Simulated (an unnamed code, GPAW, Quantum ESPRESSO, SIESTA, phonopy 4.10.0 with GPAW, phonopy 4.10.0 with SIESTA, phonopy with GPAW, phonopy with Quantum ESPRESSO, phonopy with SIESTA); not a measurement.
# NaTaTe3 (Pm-3m): zone-centre modes from displaced atoms, part 2 of 2

Aim: the zone-centre modes of NaTaTe3 (Pm-3m) from the forces on displaced atoms, in more than one program.

Quantum ESPRESSO 7.5; DFT PBEsol, plane waves, GBRV ultrasoft pseudopotentials (first level; the others are named where they enter).

So far, highest optical zone-centre mode (no LO-TO term) (cm⁻¹): step 5 (force constants by phonopy, Quantum ESPRESSO PBEsol (own …) 184.

The structure was built from a prototype and need not be the compound's stable phase.

## Step 7: From forces to phonons, SIESTA PBEsol DZP

Level of this step: DFT PBEsol, numerical atomic orbitals (DZP), PseudoDojo norm-conserving pseudopotentials converted to PSML (phonopy 4.10.0 with SIESTA).

Input file phonons.py:

```python
import numpy as np
import phonopy

ph = phonopy.load('phonopy_disp.yaml', produce_fc=False, is_nac=False)
f = np.load('forces.npy')
ph.forces = f - f.mean(axis=1, keepdims=True)
ph.produce_force_constants()
ph.symmetrize_force_constants()
ph.run_qpoints([[0, 0, 0]])
print('THz', np.round(ph.qpoints.frequencies[0], 3))
ph.set_irreps([0, 0, 0], degeneracy_tolerance=0.05)
ph.show_irreps()
```

Run with:

```bash
python phonons.py
```

The log of the run:

```text
THz [-2.46  -2.46  -2.46  -1.294 -1.294 -1.294 -0.894 -0.894 -0.894 -0.
 -0.    -0.     5.49   5.49   5.49 ]

-------------------------------
  Irreducible representations
-------------------------------
q-point: [0. 0. 0.]
Point group: m-3m
Point group at q-point: m-3m

Original rotation matrices:

     1         2         3         4         5         6
 --------  --------  --------  --------  --------  --------
  1  0  0  -1  0  0   0 -1  0   0  1  0  -1  0  0   1  0  0
  0  1  0   0 -1  0   1  0  0  -1  0  0   0 -1  0   0  1  0
  0  0  1   0  0 -1   0  0  1   0  0 -1   0  0  1   0  0 -1

     7         8         9        10        11        12
 --------  --------  --------  --------  --------  --------
  0  1  0   0 -1  0   1  0  0  -1  0  0   0 -1  0   0  1  0
 -1  0  0   1  0  0   0 -1  0   0  1  0  -1  0  0   1  0  0
  0  0  1   0  0 -1   0  0 -1   0  0  1   0  0 -1   0  0  1

    13        14        15        16        17        18
 --------  --------  --------  --------  --------  --------
 -1  0  0   1  0  0   0  1  0   0 -1  0   0  0  1   0  0 -1
  0  1  0   0 -1  0   1  0  0  -1  0  0   1  0  0  -1  0  0
  0  0 -1   0  0  1   0  0 -1   0  0  1   0  1  0   0 -1  0

    19        20        21        22        23        24
 --------  --------  --------  --------  --------  --------
  0  0  1   0  0 -1   0  0  1   0  0 -1   0  0  1   0  0 -1
  0 -1  0   0  1  0  -1  0  0   1  0  0   0  1  0   0 -1  0
  1  0  0  -1  0  0   0 -1  0   0  1  0  -1  0  0   1  0  0

    25        26        27        28        29        30
 --------  --------  --------  --------  --------  --------
  0  0 -1   0  0  1   0  0 -1   0  0  1   0  0 -1   0  0  1
  1  0  0  -1  0  0   0 -1  0   0  1  0  -1  0  0   1  0  0
  0 -1  0   0  1  0  -1  0  0   1  0  0   0  1  0   0 -1  0

    31        32        33        34        35        36
 --------  --------  --------  --------  --------  --------
  0  0 -1   0  0  1   0  1  0   0 -1  0   1  0  0  -1  0  0
[...]
37        38        39        40        41        42
 --------  --------  --------  --------  --------  --------
[...]
43        44        45        46        47        48
 --------  --------  --------  --------  --------  --------
[...]
Transformation matrix:

 1.000  0.000  0.000
 0.000  1.000  0.000
 0.000  0.000  1.000

Rotation matrices after transformation matrix:

     E         i        C4        S4       C4^2       sgh
 --------  --------  --------  --------  --------  --------
[...]
C4        S4       C4^2       sgh       C2        sgd
 --------  --------  --------  --------  --------  --------
[...]
C4^2       sgh       C2        sgd       C3        S6
 --------  --------  --------  --------  --------  --------
[...]
C2        sgd       C3        S6        C4        S4
 --------  --------  --------  --------  --------  --------
[...]
C3        S6        C2        sgd       C3        S6
 --------  --------  --------  --------  --------  --------
[...]
C4        S4        C3        S6        C4        S4
 --------  --------  --------  --------  --------  --------
[...]
0  1  0   0 -1  0   0  0  1   0  0 -1   0  0  1   0  0 -1
  1  0  0  -1  0  0   1  0  0  -1  0  0   0 -1  0   0  1  0

    C3        S6        C2        sgd       C3        S6
 --------  --------  --------  --------  --------  --------
  0 -1  0   0  1  0  -1  0  0   1  0  0   0 -1  0   0  1  0
  0  0  1   0  0 -1   0  0  1   0  0 -1   0  0 -1   0  0  1
 -1  0  0   1  0  0   0  1  0   0 -1  0   1  0  0  -1  0  0

    C2        sgd       C3        S6        C4        S4
 --------  --------  --------  --------  --------  --------
 -1  0  0   1  0  0   0  1  0   0 -1  0   1  0  0  -1  0  0
  0  0 -1   0  0  1   0  0 -1   0  0  1   0  0 -1   0  0  1
  0 -1  0   0  1  0  -1  0  0   1  0  0   0  1  0   0 -1  0

Character table:

  1 (  -2.460): T1u
    ( 3,   0.0) ( 3, 180.0) ( 1,   0.0) ( 1, 180.0) ( 1, 180.0) ( 1,   0.0)
    ( 1,   0.0) ( 1, 180.0) ( 1, 180.0) ( 1,   0.0) ( 1, 180.0) ( 1,   0.0)
    ( 1, 180.0) ( 1,   0.0) ( 1, 180.0) ( 1,   0.0) ( 0,   0.0) ( 0,   0.0)
    ( 1, 180.0) ( 1,   0.0) ( 0,   0.0) ( 0,   0.0) ( 1,   0.0) ( 1, 180.0)
    ( 0,   0.0) ( 0,   0.0) ( 1, 180.0) ( 1,   0.0) ( 0,   0.0) ( 0,   0.0)
    ( 1,   0.0) ( 1, 180.0) ( 0,   0.0) ( 0,   0.0) ( 1,   0.0) ( 1, 180.0)
    ( 0,   0.0) ( 0,   0.0) ( 1, 180.0) ( 1,   0.0) ( 0,   0.0) ( 0,   0.0)
    ( 1, 180.0) ( 1,   0.0) ( 0,   0.0) ( 0,   0.0) ( 1,   0.0) ( 1, 180.0)

  4 (  -1.294): T1u
    ( 3,   0.0) ( 3, 180.0) ( 1,   0.0) ( 1, 180.0) ( 1, 180.0) ( 1,   0.0)
    ( 1,   0.0) ( 1, 180.0) ( 1, 180.0) ( 1,   0.0) ( 1, 180.0) ( 1,   0.0)
    ( 1, 180.0) ( 1,   0.0) ( 1, 180.0) ( 1,   0.0) ( 0,   0.0) ( 0,   0.0)
    ( 1, 180.0) ( 1,   0.0) ( 0,   0.0) ( 0,   0.0) ( 1,   0.0) ( 1, 180.0)
    ( 0,   0.0) ( 0,   0.0) ( 1, 180.0) ( 1,   0.0) ( 0,   0.0) ( 0,   0.0)
    ( 1,   0.0) ( 1, 180.0) ( 0,   0.0) ( 0,   0.0) ( 1,   0.0) ( 1, 180.0)
    ( 0,   0.0) ( 0,   0.0) ( 1, 180.0) ( 1,   0.0) ( 0,   0.0) ( 0,   0.0)
    ( 1, 180.0) ( 1,   0.0) ( 0,   0.0) ( 0,   0.0) ( 1,   0.0) ( 1, 180.0)

  7 (  -0.894): T2u
[...]
10 (  -0.000): T1u
[...]
13 (   5.490): T1u
    ( 3,   0.0) ( 3, 180.0) ( 1,   0.0) ( 1, 180.0) ( 1, 180.0) ( 1,   0.0)
    ( 1,   0.0) ( 1, 180.0) ( 1, 180.0) ( 1,   0.0) ( 1, 180.0) ( 1,   0.0)
    ( 1, 180.0) ( 1,   0.0) ( 1, 180.0) ( 1,   0.0) ( 0,   0.0) ( 0,   0.0)
    ( 1, 180.0) ( 1,   0.0) ( 0,   0.0) ( 0,   0.0) ( 1,   0.0) ( 1, 180.0)
    ( 0,   0.0) ( 0,   0.0) ( 1, 180.0) ( 1,   0.0) ( 0,   0.0) ( 0,   0.0)
    ( 1,   0.0) ( 1, 180.0) ( 0,   0.0) ( 0,   0.0) ( 1,   0.0) ( 1, 180.0)
    ( 0,   0.0) ( 0,   0.0) ( 1, 180.0) ( 1,   0.0) ( 0,   0.0) ( 0,   0.0)
    ( 1, 180.0) ( 1,   0.0) ( 0,   0.0) ( 0,   0.0) ( 1,   0.0) ( 1, 180.0)
```

Worked out from the results:

```yaml
highest_optical_zone_centre_mode_no_lo_to_term: 183.1 cm⁻¹
lowest_optical_zone_centre_mode: -82.04 cm⁻¹
```

No LO-TO term; unit eigenvectors of the mass-weighted matrix. The modes at Γ (shares of kinetic energy by element, %) (negative means imaginary):

```csv
mode,frequency (cm⁻¹),symmetry,Na %,Ta %,Te %
1,-82.0,T1u,94,0,6
2,-82.0,T1u,94,0,6
3,-82.0,T1u,94,0,6
4,-43.2,T1u,2,49,49
5,-43.2,T1u,2,49,49
6,-43.2,T1u,2,49,49
7,-29.8,T2u,0,0,100
8,-29.8,T2u,0,0,100
9,-29.8,T2u,0,0,100
10,0.0,T1u,4,31,65
11,0.0,T1u,4,31,65
12,0.0,T1u,4,31,65
13,183.1,T1u,0,20,80
14,183.1,T1u,0,20,80
15,183.1,T1u,0,20,80
```

Displacements in mode 1 (-82.0 cm⁻¹), the largest set to 1:
```
Na1  0.00  0.07  1.00
Ta2  0.00  0.00  0.00
Te3  0.00 -0.01 -0.03
Te4  0.00  0.00 -0.07
Te5  0.00 -0.01 -0.07
```

Displacements in mode 4 (-43.2 cm⁻¹), the largest set to 1:
```
Na1  0.02  0.11 -0.61
Ta2 -0.04 -0.17  1.00
Te3  0.03  0.14  0.31
Te4  0.03 -0.05 -0.81
Te5 -0.01  0.14 -0.81
```

The highest optical mode goes from 184.0 cm⁻¹ in the first level to 183.1 cm⁻¹ in the same cell.

## Step 8: Side by side: Quantum ESPRESSO PBEsol GBRV ultrasoft 45 (own cell) and SIESTA PBEsol DZP

Both runs label their modes, so like is set beside like.

Numbers from this step:

| Quantity | Value |
| --- | --- |
| root-mean-square difference | 16.83 cm⁻¹ |
| largest difference | 30.73 cm⁻¹ |

Optical modes, paired by symmetry label. Frequencies side by side, by row:

```csv
q (reciprocal lattice),mode,Quantum ESPRESSO PBEsol GBRV ultrasoft 45 (own cell) (cm⁻¹),SIESTA PBEsol DZP (cm⁻¹)
0 0 0,1,-51.31,-82.04
0 0 0,2,-51.31,-82.04
0 0 0,3,-51.31,-82.04
0 0 0,4,-32.11,-29.81
0 0 0,5,-32.11,-29.81
0 0 0,6,-32.11,-29.81
0 0 0,7,-29.65,-43.17
0 0 0,8,-29.65,-43.17
0 0 0,9,-29.65,-43.17
0 0 0,13,184,183.1
0 0 0,14,184,183.1
0 0 0,15,184,183.1
```

The largest difference on the solved modes is 30.7 cm⁻¹, 17 % of the first level's highest frequency, on a mode that goes from 51i to 82i cm⁻¹.

## Step 9: Displaced cells, GPAW LDA szp(dzp)

Atomic orbitals (szp(dzp)) on a grid make a smaller and less complete basis than plane waves.

This step: DFT LDA, scalar-relativistic, numerical atomic orbitals (szp(dzp)), GPAW PAW setups (GPAW 26.7.0).

Input file forces.py:

```python
import os
import numpy as np
from ase.io import read, write
from gpaw import GPAW, FermiDirac
from glob import glob
from ase.parallel import parprint, world

def calculator(label):
    return GPAW(mode='lcao', basis='szp(dzp)', h=0.14, xc='LDA', kpts={'size': (8, 8, 8), 'gamma': True},
                occupations=FermiDirac(0.1), convergence={'density': 1e-7}, maxiter=200, txt=label + '.txt')

forces = []
for name in sorted(glob('POSCAR-*')):
    atoms = read(name, format='vasp')
    atoms.calc = calculator(name.replace('POSCAR', 'disp'))
    forces.append(atoms.get_forces())
    parprint(name, 'energy', round(atoms.get_potential_energy(), 6), 'eV  largest force', round(float(abs(forces[-1]).max()), 5), 'eV/A', flush=True)
if world.rank == 0:
    np.save('forces.npy', np.array(forces))
```

Input file POSCAR:

```
Na Ta Te
 1.0000000000000000
     5.4401425000000003    0.0000000000000000    0.0000000000000000
     0.0000000000000000    5.4401425000000003    0.0000000000000000
     0.0000000000000000    0.0000000000000000    5.4401425000000003
 Na  Ta  Te 
   1   1   3
Direct
  0.0000000000000000  0.0000000000000000  0.0000000000000000
  0.5000000000000000  0.5000000000000000  0.5000000000000000
  0.5000000000000000  0.5000000000000000  0.0000000000000000
  0.5000000000000000  0.0000000000000000  0.5000000000000000
  0.0000000000000000  0.5000000000000000  0.5000000000000000
```

Input file displace.py:

```python
import phonopy
from phonopy.interface.calculator import read_crystal_structure, write_supercells_with_displacements

cell, info = read_crystal_structure('POSCAR', interface_mode='vasp')
ph = phonopy.Phonopy(cell, supercell_matrix=[1, 1, 1], primitive_matrix='P')
ph.generate_displacements(distance=0.02)
write_supercells_with_displacements('vasp', ph.supercell, ph.supercells_with_displacements)
ph.save('phonopy_disp.yaml')
print(len(ph.supercells_with_displacements), 'displaced supercells of', len(ph.supercell), 'atoms')
```

Run with:

```bash
python displace.py
mpirun -n 4 gpaw python forces.py
```

The log of the run:

```text
POSCAR-001 energy -22.707892 eV  largest force 0.00655 eV/A
POSCAR-002 energy -22.707002 eV  largest force 0.14685 eV/A
POSCAR-003 energy -22.706707 eV  largest force 0.16398 eV/A
```

Hardware: 4 MPI ranks of Arm Neoverse V1, shared host.

Worked out from the results:

```
net force left over, by displaced cell : 1.80e-4, 0.00161, 0.00515 eV/Å
```

The largest force components lie between 0.0066 and 0.16 eV/Å.

## Step 10: Force constants by phonopy, GPAW LDA szp(dzp)

phonons.py is that of step 7.

Run with:

```bash
python phonons.py
```

The log of the run:

```text
THz [-2.04  -2.04  -2.04  -1.229 -1.229 -1.229 -1.184 -1.184 -1.184 -0.
 -0.     0.     5.489  5.489  5.489]

-------------------------------
  Irreducible representations
-------------------------------
q-point: [0. 0. 0.]
Point group: m-3m
Point group at q-point: m-3m

Original rotation matrices:

     1         2         3         4         5         6
 --------  --------  --------  --------  --------  --------
  1  0  0  -1  0  0   0 -1  0   0  1  0  -1  0  0   1  0  0
  0  1  0   0 -1  0   1  0  0  -1  0  0   0 -1  0   0  1  0
  0  0  1   0  0 -1   0  0  1   0  0 -1   0  0  1   0  0 -1

     7         8         9        10        11        12
 --------  --------  --------  --------  --------  --------
[...]
13        14        15        16        17        18
 --------  --------  --------  --------  --------  --------
[...]
37        38        39        40        41        42
[...]
43        44        45        46        47        48
[...]
Transformation matrix:

 1.000  0.000  0.000
 0.000  1.000  0.000
[...]
C2        sgd       C3        S6        C4        S4
[...]
C3        S6        C2        sgd       C3        S6
[...]
C4        S4        C3        S6        C4        S4
[...]
C3        S6        C2        sgd       C3        S6
 --------  --------  --------  --------  --------  --------
[...]
C2        sgd       C3        S6        C4        S4
 --------  --------  --------  --------  --------  --------
[...]
0  0 -1   0  0  1   0  0 -1   0  0  1   0  0 -1   0  0  1
  0 -1  0   0  1  0  -1  0  0   1  0  0   0  1  0   0 -1  0

Character table:

  1 (  -2.040): T1u
    ( 3,   0.0) ( 3, 180.0) ( 1,   0.0) ( 1, 180.0) ( 1, 180.0) ( 1,   0.0)
    ( 1,   0.0) ( 1, 180.0) ( 1, 180.0) ( 1,   0.0) ( 1, 180.0) ( 1,   0.0)
    ( 1, 180.0) ( 1,   0.0) ( 1, 180.0) ( 1,   0.0) ( 0,   0.0) ( 0,   0.0)
[...]
4 (  -1.229): Not found. Try adjusting tolerance value in IRREPS.
[...]
10 (  -0.000): T1u
[...]
13 (   5.489): T1u
[...]
( 0,   0.0) ( 0,   0.0) ( 1, 180.0) ( 1,   0.0) ( 0,   0.0) ( 0,   0.0)
    ( 1, 180.0) ( 1,   0.0) ( 0,   0.0) ( 0,   0.0) ( 1,   0.0) ( 1, 180.0)
```

Worked out from the results:

| Quantity | Value |
| --- | --- |
| lowest optical zone-centre mode | -68.05 cm⁻¹ |

No LO-TO term; unit eigenvectors of the mass-weighted matrix. Modes at Γ, with each element's share of the kinetic energy (negative means imaginary):

```csv
mode,frequency (cm⁻¹),Na %,Ta %,Te %
1,-68.0,94,0,6
2,-68.0,94,0,6
3,-68.0,94,0,6
4,-41.0,0,0,100
5,-41.0,0,0,100
6,-41.0,0,0,100
7,-39.5,2,49,48
8,-39.5,2,49,48
9,-39.5,2,49,48
10,0.0,4,31,65
11,0.0,4,31,65
12,0.0,4,31,65
13,183.1,0,20,80
14,183.1,0,20,80
15,183.1,0,20,80
```

The highest optical mode goes from 184.0 cm⁻¹ in the first level to 183.1 cm⁻¹ in the same cell, which was relaxed with PBEsol and not with LDA.

## Step 11: Side by side: Quantum ESPRESSO PBEsol GBRV ultrasoft 45 (own cell) and GPAW LDA szp(dzp)

Modes are paired by rank here, not by symmetry.

Numbers from this step:

```yaml
root_mean_square_difference: 10.68 cm⁻¹
largest_difference: 16.74 cm⁻¹
```

Mode numbers are those of the first run; the acoustic modes at Γ are left out. Frequencies side by side, by row:

```csv
q (reciprocal lattice),mode,Quantum ESPRESSO PBEsol GBRV ultrasoft 45 (own cell) (cm⁻¹),GPAW LDA szp(dzp) (cm⁻¹)
0 0 0,1,-51.31,-68.05
0 0 0,2,-51.31,-68.05
0 0 0,3,-51.31,-68.05
0 0 0,4,-32.11,-40.98
0 0 0,5,-32.11,-40.98
0 0 0,6,-32.11,-40.98
0 0 0,7,-29.65,-39.48
0 0 0,8,-29.65,-39.48
0 0 0,9,-29.65,-39.48
0 0 0,13,184,183.1
0 0 0,14,184,183.1
0 0 0,15,184,183.1
```

The largest difference on the solved modes is 16.7 cm⁻¹, 9.1 % of the first level's highest frequency, between 51i and 68i cm⁻¹ as paired by rank.

## Step 12: All levels side by side

Results are set side by side.

Optical modes at the zone centre, no LO-TO term. Levels:

```csv
level,volume (Å³/atom),highest (cm⁻¹),median (cm⁻¹),lowest optical (cm⁻¹),imaginary modes
Quantum ESPRESSO PBEsol GBRV ultrasoft 45 (own cell),32.2,184,-30.9,-51.3,9
SIESTA PBEsol DZP,32.2,183.1,-36.5,-82,9
GPAW LDA szp(dzp),32.2,183.1,-40.2,-68,9
```

The highest mode spans 183.1 to 184.0 cm⁻¹ over the rows.

## Step 13: Outcome

```json
{
 "space group after relaxation": "Pm-3m",
 "highest and lowest optical mode, Quantum ESPRESSO PBEsol GBRV ultrasoft 45 (own cell)": "184 and -51 cm⁻¹",
 "highest and lowest optical mode, SIESTA PBEsol DZP": "183 and -82 cm⁻¹",
 "highest and lowest optical mode, GPAW LDA szp(dzp)": "183 and -68 cm⁻¹",
 "highest optical zone-centre mode (no LO-TO term) (first level)": "184.0 cm⁻¹"
}
```

**Reading.** With Quantum ESPRESSO PBEsol the optical modes of NaTaTe3 at the zone centre run from 51i to 184 cm⁻¹, so the structure is a saddle point at this level. In the first level's cell, GPAW LDA szp(dzp) misses Quantum ESPRESSO PBEsol GBRV ultrasoft 45 by 5.8 %, and SIESTA PBEsol DZP, the farthest, misses it by 9.1 % of its highest frequency (root mean square). SIESTA PBEsol DZP and GPAW LDA szp(dzp) stand 5.0 % apart by the same measure. Imaginary modes count as negative numbers here; near zero a small change of the force constants moves a frequency far, so these shares overstate differences in soft modes and another measure could rank the levels otherwise. The levels ran on unlike k meshes (6×6×6 and 8×8×8), which enters the differences in a metal. Where modes are paired by rank, a crossing of modes can hide larger changes than these shares show. Every level has imaginary modes at the zone centre, so this structure is a saddle point. These are harmonic frequencies at zero temperature: anharmonic shifts and linewidths and thermal expansion are left out. Spin-orbit coupling is left out, which can matter for the heavy elements here. In a metal the frequencies hang on the k mesh and the smearing, most of all near Kohn anomalies. The unnamed code's run uses PAW files made for PBE under another functional. The structure is a hypothetical one, built on a prototype. The electrons are smeared by 0.1 eV in the forces, which acts like an electron temperature; in a metal or semimetal, modes can move by several per cent with it and with the k mesh.

[Host names and launcher messages were left out of these logs when they were recorded.]

[Logs are printed without paths, hosts, clocks, repeated set-up lines and the standing remarks that a program may print on its own settings, such as how far it seeks lower states.]

[Hosts, paths, dates, database ids (printed as entryN), source tags and the programs' standing remarks are cut or masked in the printed files.]
